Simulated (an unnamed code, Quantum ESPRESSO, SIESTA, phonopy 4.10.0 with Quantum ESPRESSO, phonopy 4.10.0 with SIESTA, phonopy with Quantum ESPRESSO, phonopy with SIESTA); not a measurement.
**BaSc (Pm-3m): converging finite-displacement phonons**

Aim: how the phonons of BaSc (Pm-3m) from displaced cells move with one setting, and at what cost.

Calculated with Quantum ESPRESSO 7.5; DFT PBE, plane waves, GBRV ultrasoft pseudopotentials (first level).

The structure was built from a prototype and need not be the compound's stable phase.

## 1. The structure

It takes space group Pm-3m (No. 221, cubic). Conventional cell: a = 4.373 Å, b = 4.373 Å, c = 4.373 Å, α = 90.00°, β = 90.00°, γ = 90.00°. Ba has 8 Sc at 3.79 Å nearest. Nearest to Sc lie 8 Ba at 3.79 Å. Farther neighbours are not listed.

## 2. A probe with smearing

A cheap run with smearing and empty bands tells whether the crystal has a gap, which sets the smearing width and the k meshes later on.

This step: DFT PBE, scalar-relativistic, plane waves, PAW; PAW set soft_1 (unnamed code).

Contents of input.yaml:

```yaml
crystal:
  lattice:
    - [4.37255646, 0.0, 0.0]
    - [0.0, 4.37255646, 0.0]
    - [0.0, 0.0, 4.37255646]
  atoms:
    - { symbol: Ba, position: [0.0, 0.0, 0.0] }
    - { symbol: Sc, position: [0.5, 0.5, 0.5] }
kpoints:
  mp_grid: { grid: [4, 4, 4] }
hamiltonian:
  xc: pbe
  pseudopotentials: { kind: paw, paw: { folder: soft_1 } }
scf:
  occupations: { method: gaussian, width: 0.1 }
output:
  forces: true
  stress: true
  eigenvalues: true
```

Command:

```sh
$ dft run input.yaml --threads 2 --pin off --max-ram 5120MiB --backend cpu --events-out ev --progress --plain --runs-dir out
```

The runs that follow: the level's own cell, Quantum ESPRESSO PBE; displaced cells, Quantum ESPRESSO PBE (own cell); force constants by phonopy, Quantum ESPRESSO PBE (own cell); forces on displaced atoms, shift 0.02 Å; from forces to phonons, shift 0.02 Å; the two compared: Quantum ESPRESSO PBE GBRV ultrasoft 40 (own cell) and SIESTA PBE SZP, shift 0.02 A; displaced cells, shift 0.001 Å; displaced cells, shift 0.005 Å; force constants by phonopy, shift 0.005 Å; side by side: Quantum ESPRESSO PBE GBRV ultrasoft 40 (own cell) and SIESTA PBE SZP, shift 0.005 A; displaced cells, shift 0.05 Å; from forces to phonons, shift 0.05 Å; side by side: Quantum ESPRESSO PBE GBRV ultrasoft 40 (own cell) and SIESTA PBE SZP, shift 0.05 A; forces on displaced atoms, shift 0.1 Å; from forces to phonons, shift 0.1 Å; the two compared: Quantum ESPRESSO PBE GBRV ultrasoft 40 (own cell) and SIESTA PBE SZP, shift 0.1 A; forces on displaced atoms, shift 0.2 Å; from forces to phonons, shift 0.2 Å; side by side: Quantum ESPRESSO PBE GBRV ultrasoft 40 (own cell) and SIESTA PBE SZP, shift 0.2 A; all levels side by side. Settings of the main run: X PBE, P GBRV ultrasoft, cutoff 40 Ry, smearing width 0.00735 Ry, 10×10×10 k-mesh, own relaxed cell on, 1×1×1 supercell, displacement 0.02 Å, n displaced cells 2.

Before running: what should come out for the highest and lowest optical mode, Quantum ESPRESSO PBE GBRV ultrasoft 40 (own cell); and highest optical zone-centre mode (first level)?

2 atoms give 6 modes, of which three are translations at zero and 3 are optical. In the optical mode the centre of mass rests, so Sc takes the share M(Ba)/(M(Sc) + M(Ba)) = 75 % of the kinetic energy. Beside shift 0.02 A, shift 0.005 A, shift 0.05 A and shift 0.1 A hold all modes within the tolerance of 1 cm⁻¹, while shift 0.2 A moves one by 1.3 cm⁻¹.

* highest and lowest optical mode, Quantum ESPRESSO PBE GBRV ultrasoft 40 (own cell): 138 and 138 cm⁻¹
* highest and lowest optical mode, SIESTA PBE SZP, shift 0.02 A: 187 and 187 cm⁻¹
* highest and lowest optical mode, SIESTA PBE SZP, shift 0.005 A: 187 and 187 cm⁻¹
* highest and lowest optical mode, SIESTA PBE SZP, shift 0.05 A: 187 and 187 cm⁻¹
* highest and lowest optical mode, SIESTA PBE SZP, shift 0.1 A: 187 and 187 cm⁻¹
* highest and lowest optical mode, SIESTA PBE SZP, shift 0.2 A: 186 and 186 cm⁻¹
* highest optical zone-centre mode (no LO-TO term) (first level): 138.2 cm⁻¹

Against the plane-wave reference shift 0.02 A misses by 35 % of its highest frequency (root mean square), an offset that the series doesn't resolve (program, basis, potentials). With Quantum ESPRESSO PBE the optical modes of BaSc at the zone centre lie at 138 cm⁻¹, so it is stable at Γ. No row of the table has an imaginary mode at the zone centre; other wavevectors were not solved. All members share one cell. Only the limit of small shifts gives harmonic frequencies; anharmonic terms grow as the square of the shift, soonest in soft modes. Linewidths and thermal expansion are left out. Spin-orbit coupling is left out, which can matter for the heavy elements here. In a metal the frequencies hang on the k mesh and the smearing, most of all near Kohn anomalies. The runs are without spin polarisation, although the cell has an odd electron count or an open d or f shell, so a magnetic state was not tested. The structure is a hypothetical one, built on a prototype. The electrons are smeared by 0.1 eV in the forces, which acts like an electron temperature; in a metal or semimetal, modes can move by several per cent with it and with the k mesh.

Measured cost of this study's runs, whether or not they are used above (PBE, BaSc, 2 atoms), all on 2 threads of Intel Xeon at 2.70GHz, shared host:

| program | run | k-mesh | cutoff | basis | supercell | runs | wall time |
| --- | --- | --- | --- | --- | --- | --- | --- |
| unnamed code | SCF | 4×4×4 | 420 eV | – | – | 1 | 1.2 s |

[Host names and launcher messages were left out of these logs when they were recorded.]

[Logs are printed without paths, hosts, clocks, repeated set-up lines and the standing remarks that a program may print on its own settings, such as how far it seeks lower states.]

[Hosts, paths, dates, database ids (printed as entryN), source tags and the programs' standing remarks are cut or masked in the printed files.]
